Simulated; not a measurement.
## Ga2S3 (alpha (ferroelectric) quintuple layer): band edges against the vacuum level

How far do hybrids and GW move each band edge of Ga2S3 (alpha (ferroelectric) quintuple layer) on an absolute scale?

Calculated with an electronic-structure code; density functionals and G0W0, plane waves, PAW, Coulomb interaction cut off across the vacuum.

**1. The starting structure**

The cell holds 5 atoms: 3 S and 2 Ga. Cell: a = 3.646 Å, b = 3.646 Å, c = 35.100 Å, α = 90.0°, β = 90.0°, γ = 120.0°. Vacuum lies along c.

The structure was relaxed with PBE. The runs that relaxed it are not among those shown. The Coulomb interaction is cut off across the vacuum.

**2. PBE, 6×6×1 mesh**

Levels along a band path, at the cheap level, show where the edges lie and whether the meshes to come will hold them.

This step: DFT, PBE, plane waves, PAW; PAW set soft_1.

Input file input.yaml:

```yaml
crystal:
  lattice:
    - [3.6458057, 0.0, 0.0]
    - [-1.82290285, 3.1573603534, 0.0]
    - [0.0, 0.0, 35.1]
  atoms:
    - { symbol: S, position: [0.0, 0.0, 0.5847783428] }
    - { symbol: Ga, position: [0.3333333333, 0.6666666667, 0.5548184617] }
    - { symbol: S, position: [0.3333333333, 0.6666666667, 0.4916661319] }
    - { symbol: Ga, position: [0.6666666667, 0.3333333333, 0.4476090537] }
    - { symbol: S, position: [0.0, 0.0, 0.4152216572] }
  periodic: [true, true, false]
kpoints:
  mp_grid: { grid: [6, 6, 1] }
  band_path:
    path:
      - [0, 0, 0]
      - [0.5, 0, 0]
      - [0.3333333333333, 0.3333333333333, 0]
      - [0, 0, 0]
    npoints: 10
hamiltonian:
  xc: pbe
  pseudopotentials: { kind: paw, paw: { folder: soft_1 } }
scf:
  occupations: { method: fermi_dirac, width: 0.02 }
  n_extra_bands: 5
output:
  eigenvalues: true
  write_density: true
  write_potential: true
  elf: true
  volumetric_format: npy
```

On the command line:

```console
$ dft run input.yaml --threads 4 --pin off --max-ram 17510MiB --backend cpu --events-out ev --progress --plain --runs-dir out
```

Numbers of over 12 decimals in the logs are rounded to 6 here.

The program printed:

```text
scf.n_extra_bands = 5 over 22 filled bands (N_el = 44.0): the run solves 27 bands
Engine: dft, aarch64-unknown-linux-gnu
Pseudopotentials: kind: paw
Pseudopotential: S, paw, valence charge 6, recommended cutoff 420 eV (normal), soft_1/S.paw
Pseudopotential: Ga, paw, valence charge 13, recommended cutoff 420 eV (normal), soft_1/Ga.paw
Functional definition: PBE
  parameter kappa = 0.804
  parameter beta = 0.066725
  exchange = pbe_x(kappa = kappa, mu = beta*pi^2/3)
  correlation = pbe_c(beta = beta)
Crystal: 5 atoms, lattice volume = 404.040 Å³
Basis set: ecut = 420 eV, 7797 PW (Γ)
Bands: 27, of which v1, the nominal top of the filled ones, is band 22 counted from 1 (21 counted from 0)
Symmetry: 6 space group operations
Space group: P3m1 (ITA 156), of the structure as read, at distance tolerance 7.4e-5 Å
k-points: 7 of 36 (time reversal used)
Non-local potential: S, projectors of the file, l = 0: 2, l = 1: 2, l = 2: 1
Non-local potential: Ga, projectors of the file, l = 0: 2, l = 1: 2, l = 2: 3, l = 3: 1
PAW form: soft (Blöchl's): semilocal exchange-correlation on the pseudo side does not see the compensation charge
PAW one-centre angular grid: S, 110 points (default); XC on 64 Gauss nodes
PAW one-centre angular grid: Ga, 590 points (default); XC on 64 Gauss nodes
Initial density: superposition of atomic densities (neutral atoms: chi_scale 0, normalization atom)
Initial wavefunctions: pseudopotential atomic-orbital guess
Functional: x = pbe(κ = 0.804, μ = 0.219515), c = pbe(β = 0.066725)
SCF iter   1: F=—  HF=-10276.095305 eV  |F-HF|=—  |Δ(HF+E_count)|=         —  Δρ=2.53e-2  dr2=3.52e0  ethr=3.10e-3  ⟨swp⟩=14.9  Hψ=1512  notcnv=0
preconditioner: auto → Resta (q_TF=auto, 1.885 Å⁻¹)  ε∞=1.9  [insulator: Δε(μ)=2.481 eV  Ē_g=13.289 eV  σ=0.020 eV  W_gap=1.00  n_scr=20 (ndim 8)  ℏωp=12.3 eV  f_vac=0.721  D(μ)=0.00/eV (n_scr^D=0)  ε∞_Penn≈1.9  vacuum switching on, ρ_ref=1.3e-2 e/Å³]
SCF iter   2: F=—  HF=-10275.443927 eV  |F-HF|=—  |Δ(HF+E_count)|=   6.51e-1  Δρ=1.27e-2  dr2=2.40e0  ethr=3.10e-3  ⟨swp⟩=5.1  Hψ=532  notcnv=0  defer=7
SCF iter   3: F=—  HF=-10275.465162 eV  |F-HF|=—  |Δ(HF+E_count)|=   2.12e-2  Δρ=9.41e-3  dr2=2.14e0  ethr=3.10e-3  ⟨swp⟩=4.4  Hψ=350  notcnv=0  defer=6
SCF iter   4: F=—  HF=-10275.246593 eV  |F-HF|=—  |Δ(HF+E_count)|=   2.19e-1  Δρ=4.46e-3  dr2=7.69e-2  ethr=3.10e-3  ⟨swp⟩=3.4  Hψ=305  notcnv=0  defer=7
SCF iter   5: F=—  HF=-10275.242295 eV  |F-HF|=—  |Δ(HF+E_count)|=   4.30e-3  Δρ=1.08e-3  dr2=8.22e-3  ethr=1.75e-4  ⟨swp⟩=4.4  Hψ=447  notcnv=0  defer=7
SCF iter   6: F=—  HF=-10275.242104 eV  |F-HF|=—  |Δ(HF+E_count)|=   1.91e-4  Δρ=3.40e-4  dr2=1.44e-3  ethr=1.87e-5  ⟨swp⟩=4.9  Hψ=434  notcnv=0  defer=7
SCF iter   7: F=—  HF=-10275.241940 eV  |F-HF|=—  |Δ(HF+E_count)|=   1.64e-4  Δρ=1.45e-4  dr2=6.64e-5  ethr=3.28e-6  ⟨swp⟩=3.3  Hψ=350  notcnv=0  defer=7
SCF iter   8: F=—  HF=-10275.242007 eV  |F-HF|=—  |Δ(HF+E_count)|=   6.74e-5  Δρ=3.82e-5  dr2=1.94e-5  ethr=1.51e-7  ⟨swp⟩=3.4  Hψ=470  notcnv=0  defer=7
SCF iter   9: F=—  HF=-10275.242009 eV  |F-HF|=—  |Δ(HF+E_count)|=   1.96e-6  Δρ=1.63e-5  dr2=1.45e-6  ethr=4.40e-8  ⟨swp⟩=2.1  Hψ=354  notcnv=0  defer=7
SCF iter  10: F=—  HF=-10275.242010 eV  |F-HF|=—  |Δ(HF+E_count)|=   8.28e-7  Δρ=6.59e-6  dr2=2.16e-7  ethr=3.29e-9  ⟨swp⟩=3.0  Hψ=429  notcnv=0  defer=7
SCF iter  11: F=-10275.242010 eV  HF=-10275.242010 eV  |F-HF|=3.87e-9  |Δ(HF+E_count)|=   9.31e-8  Δρ=1.43e-6  dr2=1.60e-8  ethr=2.27e-10  ⟨swp⟩=16.9  Hψ=970  notcnv=0
SCF 1 converged in 11 iterations: F = -10275.242010 eV  dr2 = 1.60e-8
[...]
NSCF: frozen V_eff on 31 k-points
WARN: The output density's exchange-correlation potential varies sharply where the density is thin. Do not read a vacuum level from v_tot or v_xc, or from such a field of the output density. On a cell that repeats whose density bears no net charge and no dipole along the vacuum's axis use v_es (v_loc + v_h of the components); under efield.dipole_correction with no amplitude use v_es + v_field, which holds any externa [...]
SCF converged after 11 iterations
Free energy (F): -10275.242010 eV
Harris-Foulkes:  -10275.242010 eV  (|F-HF|=3.87e-9)
Internal energy: -10275.242010 eV  (E = F + TS)
E sigma→0 (E₀):  -10275.242010 eV
Fermi energy:    -5.279581 eV
--- Per-component energies (eV) ---
  E_band       = -684.335845
  E_kinetic    = 537.954787
  E_local      = -98898.530027  (includes V_loc(G=0)·N_el)
  E_nonlocal   = -78.545577
  E_hartree    = 49482.721977
  E_xc         = -390.831538
  E_vxc        = -356.891634  (∫ρ·V_xc dr)
  E_paw        = -5814.806681  (= ΣΔE_a)
  E_vpaw       = -853.771655  (= ΣTr[D̂ρ^β])
  E_aug_tail   = -0.000422  (compensation charges beyond the density's cutoff)
  E_ewald      = 44886.795469
  E_smearing   = -0.000000  (= −TS)
  E_closure    = -0.000000  (closes the sum)
  Σ components = -10275.242010   (vs F -10275.242010, Δ=0.00e0)
--- Band table (eV; the first three rows and the last of 7) ---
  k-point 0: bands = [... 18 lower, -6.4486, -6.4486, -6.3178, -6.3178, -4.4746, -3.2067, -1.6441 (-1.6441°), -1.1248, ... 1 higher]
  k-point 1: bands = [... 18 lower, -7.2608, -7.1446, -6.8269, -6.1204, -3.5697, -2.7254, -1.8003 (-1.8003°), -0.8297, ... 1 higher]
  k-point 2: bands = [... 18 lower, -7.9891, -7.8760, -6.9382, -6.2622, -3.9867, -3.4186, -2.3134, -0.6630, ... 1 higher]
  k-point 6: bands = [... 18 lower, -8.7531, -8.4566, -7.9700, -6.4649, -3.5364, -2.8322, -1.3622, -0.3731, ... 1 higher]
  ° read free of the cell's end (the report's vacuum.weakly_bound_levels)
```

It took 7 s on 4 threads of Arm Neoverse V2, shared host; peak memory 0.63 GiB; 26 s of CPU time.

This step gave:

```yaml
filled_bands: 22
gap: 1.646 eV
valence_top_at: k = (0.150, 0.000, 0.000)
conduction_bottom_at: Γ
least_direct_gap: 1.843 eV
cell_height: 35.1 Å
thickness_between_outer_atoms: 5.951 Å
ionisation_potential_top_face: 5.426 eV
electron_affinity_top_face: 3.780 eV
```

The gap is indirect, with the least direct gap 0.20 eV higher.

The planar mean of the electrostatic potential energy by height above the sheet's middle:

| height above the sheet's middle (Å) | planar mean of the electrostatic potential energy (eV) |
| --- | --- |
| -9.5 | 0.694 |
| -9.0 | 0.694 |
| -8.5 | 0.694 |
| -8.0 | 0.694 |
| -7.5 | 0.694 |
| -7.0 | 0.694 |
| -6.5 | 0.694 |
| -6.0 | 0.691 |
| -5.5 | 0.678 |
| -5.0 | 0.618 |
| -4.5 | 0.333 |
| -4.0 | -1.03 |
| -3.5 | -6.76 |
| -3.0 | -11.4 |
| -2.5 | -11.6 |
| -2.0 | -4.49 |
| -1.5 | -5.03 |
| -1.0 | -7.96 |
| -0.5 | -10.3 |
| 0.0 | -9.48 |
| 0.5 | -4.27 |
| 1.0 | -4.64 |
| 1.5 | -5.95 |
| 2.0 | -5.34 |
| 2.5 | -12.9 |
| 3.0 | -13.2 |
| 3.5 | -8.24 |
| 4.0 | -2.44 |
| 4.5 | -1.06 |
| 5.0 | -0.772 |
| 5.5 | -0.711 |
| 6.0 | -0.698 |
| 6.5 | -0.695 |
| 7.0 | -0.694 |
| 7.5 | -0.694 |
| 8.0 | -0.694 |
| 8.5 | -0.694 |
| 9.0 | -0.694 |
| 9.5 | -0.694 |

**3. r2SCAN, 9×9×1 mesh**

The meta-GGA depends on the orbitals through the kinetic-energy density, which usually opens the gap somewhat.

This step: DFT, r2SCAN, plane waves, PAW; PAW set soft_1.

Input file input.yaml:

```yaml
crystal:
  lattice:
    - [3.6458057, 0.0, 0.0]
    - [-1.82290285, 3.1573603534, 0.0]
    - [0.0, 0.0, 35.1]
  atoms:
    - { symbol: S, position: [0.0, 0.0, 0.5847783428] }
    - { symbol: Ga, position: [0.3333333333, 0.6666666667, 0.5548184617] }
    - { symbol: S, position: [0.3333333333, 0.6666666667, 0.4916661319] }
    - { symbol: Ga, position: [0.6666666667, 0.3333333333, 0.4476090537] }
    - { symbol: S, position: [0.0, 0.0, 0.4152216572] }
  periodic: [true, true, false]
kpoints:
  mp_grid: { grid: [9, 9, 1] }
  band_path:
    path:
      - [0.0, 0.0, 0.0]
      - [0.5, 0.0, 0.0]
      - [0.3333333333, 0.3333333333, 0.0]
      - [0.15, 0.0, 0.0]
    npoints: 1
hamiltonian:
  xc: r2scan
  pseudopotentials: { kind: paw, paw: { folder: soft_1 } }
scf:
  occupations: { method: fixed }
  n_extra_bands: 5
output:
  eigenvalues: true
```

The program printed:

```text
[...]
Crystal: 5 atoms, lattice volume = 404.040 Å³
Basis set: ecut = 500 eV, 10363 PW (Γ), exchange–correlation on 108×108×1024 points (64 copies of the dense FFT grid, shifted against one another)
Bands: 27, of which v1, the nominal top of the filled ones, is band 22 counted from 1 (21 counted from 0)
Symmetry: 6 space group operations
[...]
k-points: 12 of 81 (time reversal used)
[...]
SCF iter   1: F=—  HF=-10301.953277 eV  |F-HF|=—  |Δ(HF+E_count)|=         —  Δρ=2.60e-2  dr2=3.15e0  dr2_τ=6.20e-2  ethr=3.10e-3  ⟨swp⟩=7.8  Hψ=1768  notcnv=0  defer=36
[...]
SCF iter  10: F=-10301.606592 eV  HF=-10301.606592 eV  |F-HF|=1.06e-8  |Δ(HF+E_count)|=   5.58e-7  Δρ=3.94e-6  dr2=8.53e-8  dr2_τ=3.07e-9  ethr=2.27e-10  ⟨swp⟩=19.0  Hψ=2594  notcnv=0
SCF 1 converged in 10 iterations: F = -10301.606592 eV  dr2 = 8.53e-8
[...]
NSCF: frozen V_eff on 4 k-points
SCF converged after 10 iterations
Free energy (F): -10301.606592 eV
[...]
Internal energy: -10301.606592 eV  (E = F + TS)
E sigma→0 (E₀):  -10301.606592 eV
Fermi energy:    -6.444813 eV
[...]
--- Band table (eV; the first three rows and the last of 12) ---
  k-point 0: bands = [... 18 lower, -6.7392, -6.7392, -6.6412, -6.6412, -4.3181, -2.9541, -1.3763, -1.0204, ... 1 higher]
  k-point 1: bands = [... 18 lower, -7.3767, -7.1816, -6.9080, -6.4448, -3.7410, -2.5531 (-2.5531°), -1.5187 (-1.5187°), -0.8011, ... 1 higher]
  k-point 2: bands = [... 18 lower, -7.8930, -7.7498, -7.1999, -6.4546, -3.4609, -2.7756, -1.8116 (-1.8116°), -0.4142, ... 1 higher]
  k-point 11: bands = [... 18 lower, -9.1295, -8.8515, -8.3053, -6.7524, -3.5154, -2.7342, -1.2424, -0.2024, ... 1 higher]
  ° read free of the cell's end (the report's vacuum.weakly_bound_levels)
```

Elapsed: 12 s, on 4 threads; peak memory 1.2 GiB; 43 s of CPU time.

Numbers from this step:

```
gap                             : 2.108 eV
valence top at                  : k = (0.150, 0.000, 0.000)
conduction bottom at            : Γ
least direct gap                : 2.323 eV
cell height                     : 35.1 Å
thickness between outer atoms   : 5.951 Å
ionisation potential (top face) : 5.652 eV
electron affinity (top face)    : 3.545 eV
```

The gap stands +0.46 eV against PBE.

**4. HSE06, 6×6×1 mesh**

HSE06 mixes in a quarter of exact exchange at short range. Exchange couples all pairs of k points, which makes a full band path dear, so levels are read on the mesh and at chosen points.

This step: DFT, HSE06, plane waves, PAW; PAW set soft_1.

Changes to input.yaml since step 3:

```diff
@@ -13,3 +13,3 @@
 kpoints:
-  mp_grid: { grid: [9, 9, 1] }
+  mp_grid: { grid: [6, 6, 1] }
   band_path:
@@ -22,3 +22,3 @@
 hamiltonian:
-  xc: r2scan
+  xc: hse06
   pseudopotentials: { kind: paw, paw: { folder: soft_1 } }
@@ -27,2 +27,3 @@
   n_extra_bands: 5
+  convergence: { dr2_threshold: 1.0e-10 }
 output:
```

The program printed:

```text
[...]
davidson cushion auto → on  (no smearing: the cushion is to keep the highest requested band from converging to the state above it; pin scf.eigensolver.cushion to override)
Crystal: 5 atoms, lattice volume = 404.040 Å³
Basis set: ecut = 420 eV, 7797 PW (Γ)
Bands: 27, of which v1, the nominal top of the filled ones, is band 22 counted from 1 (21 counted from 0)
Symmetry: 6 space group operations
[...]
k-points: 7 of 36 (time reversal used)
[...]
k-point 0: bands = [... 18 lower, -7.0930, -7.0930, -6.9837, -6.9837, -4.1607, -2.7507, -1.3284, -1.0407, ... 1 higher]
  k-point 1: bands = [... 18 lower, -7.9687, -7.8582, -7.5270, -6.7603, -3.2019, -2.2862, -1.4620, -0.6475, ... 1 higher]
  k-point 2: bands = [... 18 lower, -8.8118, -8.6538, -7.6321, -6.9219, -3.6935, -3.0587, -2.0086, -0.2874, ... 1 higher]
  k-point 6: bands = [... 18 lower, -9.6389, -9.3729, -8.7004, -7.1480, -3.2565, -2.3958, -0.9253, 0.0272, ... 1 higher]
  the weakly bound empty levels are not read free of the cell's end (exact_exchange)
[key lines of the parts left out:]
Free energy (F): -10277.978494 eV
Fermi energy:    -6.760296 eV
```

Wall time 1.8 min (4 threads); peak memory 5.6 GiB; 6.7 min of CPU time.

This step gave:

- gap: 2.599 eV
- valence top at: k = (0.150, 0.000, 0.000)
- conduction bottom at: Γ
- least direct gap: 2.823 eV
- ionisation potential (top face): 5.957 eV
- electron affinity (top face): 3.358 eV

The gap stands +0.95 eV against PBE.

**5. PBE0, 6×6×1 mesh**

PBE0 keeps its quarter of exact exchange at all distances, which suits crystals with ε∞ near 4 best.

This step: DFT, PBE0, plane waves, PAW; PAW set soft_1.

Changes to input.yaml since step 4:

```diff
@@ -22,3 +22,3 @@
 hamiltonian:
-  xc: hse06
+  xc: pbe0
   pseudopotentials: { kind: paw, paw: { folder: soft_1 } }
@@ -27,4 +27,7 @@
   n_extra_bands: 5
-  convergence: { dr2_threshold: 1.0e-10 }
 output:
   eigenvalues: true
+  write_density: true
+  write_potential: true
+  elf: true
+  volumetric_format: npy
```

The program printed:

```text
[...]
Crystal: 5 atoms, lattice volume = 404.040 Å³
Basis set: ecut = 420 eV, 7797 PW (Γ)
Bands: 27, of which v1, the nominal top of the filled ones, is band 22 counted from 1 (21 counted from 0)
Symmetry: 6 space group operations
[...]
k-points: 7 of 36 (time reversal used)
[...]
k-point 0: bands = [... 18 lower, -7.4620, -7.4620, -7.3434, -7.3434, -3.8433, -2.4215, -1.0316, -0.8106, ... 1 higher]
  k-point 1: bands = [... 18 lower, -8.3462, -8.2322, -7.9060, -7.1224, -2.8645, -1.9389, -1.1177, -0.4409, ... 1 higher]
  k-point 2: bands = [... 18 lower, -9.1986, -9.0345, -8.0137, -7.2894, -3.3589, -2.7112, -1.6565, 0.0565, ... 1 higher]
  k-point 6: bands = [... 18 lower, -10.0412, -9.7726, -9.0828, -7.5268, -2.9108, -2.0382, -0.5531, 0.3921, ... 1 higher]
  the weakly bound empty levels are not read free of the cell's end (exact_exchange)
[key lines of the parts left out:]
Free energy (F): -10278.626018 eV
Fermi energy:    -7.122390 eV
```

The job ended after 1.7 min (4 threads; peak memory 5.6 GiB).

Numbers from this step:

| Quantity | Value |
| --- | --- |
| gap | 3.278 eV |
| valence top at | k = (0.150, 0.000, 0.000) |
| conduction bottom at | Γ |
| least direct gap | 3.500 eV |
| ionisation potential (top face) | 6.311 eV |
| electron affinity (top face) | 3.033 eV |

The gap stands +1.63 eV against PBE.

**6. G0W0@PBE, 101 bands, 6×6×1 mesh**

Now the one-shot GW correction: screening in the RPA, then the self-energy of the levels asked for. This step takes PAW set soft_1 files.

This step: G0W0 on PBE, plane waves, PAW; PAW set soft_1.

Input file input.yaml:

```yaml
crystal:
  lattice:
    - [3.6458057, 0.0, 0.0]
    - [-1.82290285, 3.1573603534, 0.0]
    - [0.0, 0.0, 35.1]
  atoms:
    - { symbol: S, position: [0.0, 0.0, 0.5847783428] }
    - { symbol: Ga, position: [0.3333333333, 0.6666666667, 0.5548184617] }
    - { symbol: S, position: [0.3333333333, 0.6666666667, 0.4916661319] }
    - { symbol: Ga, position: [0.6666666667, 0.3333333333, 0.4476090537] }
    - { symbol: S, position: [0.0, 0.0, 0.4152216572] }
  periodic: [true, true, false]
kpoints:
  mp_grid: { grid: [6, 6, 1] }
hamiltonian:
  xc: pbe
  pseudopotentials: { kind: paw, paw: { folder: soft_1 } }
scf:
  occupations: { method: fixed }
gw:
  n_empty_bands: 79
  ecut_chi: 19.5
  qp_bands: [v2, c2]
  qp_kpoints: band_edges
  screening: { model: contour_deformation }
```

The program printed:

```text
[...]
Crystal: 5 atoms, lattice volume = 404.040 Å³
Basis set: ecut = 420 eV, 7797 PW (Γ)
Bands: 27, of which v1, the nominal top of the filled ones, is band 22 counted from 1 (21 counted from 0)
Symmetry: 6 space group operations
[...]
k-points: 7 of 36 (time reversal used)
[...]
1    24     -2.7255    -9.9722    -3.1293   -14.5237  0.7801    -1.2387    -1.3034  root
[...]
6    21     -7.9701   -18.1620     2.7329   -15.1752  0.7369    -8.2262    -8.2241  root
     6    22     -6.4650   -17.9201     2.7543   -14.9534  0.7466    -6.6785    -6.6773  root
     6    23     -3.5366    -8.9272    -2.8891   -13.0043  0.7858    -2.3150    -2.3486  root
     6    24     -2.8323   -10.2003    -3.2363   -14.9613  0.7766    -1.2221    -1.3076  root
[key lines of the parts left out:]
SCF converged after 11 iterations
Free energy (F): -10275.242010 eV
Fermi energy:    -6.120511 eV
```

Run time: 27 s. Hardware: 4 threads; peak memory 1 GiB.

This step gave:

```yaml
bands_summed: 101
plane_waves_in_the_screening_matrix: 103
g0w0_gap_on_the_mesh: 3.043 eV
k_of_the_valence_top: 0, 0.1667, 0
k_of_the_conduction_bottom: 0, 0, 0
starting_gap_on_the_mesh: 1.646 eV
least_direct_g0w0_gap_on_the_computed_points: 3.275 eV
```

The gap on the mesh goes from 1.65 eV to 3.04 eV, a correction of +1.40 eV. Between the two edge states, bare exchange in place of the xc potential would open the gap by 6.71 eV, and correlation takes back 5.32 eV.

[end of part 1 of 2]

[Paths, hosts, dates, memory and timing lines, banners, echoed tables and standing remarks are left out of the program output.]

[Logs are printed without paths, hosts, clocks, repeated set-up lines and the standing remarks that a program may print on its own settings, such as how far it seeks lower states.]

[Runs of the session that timed out or met a known fault of the program may be left out.]

[Cells called generated may have been cut or substituted from an entry of the Crystallography Open Database or the Materials Project.]

[Hosts, paths, dates, database ids (printed as entryN), source tags and the programs' standing remarks are cut or masked in the printed files.]
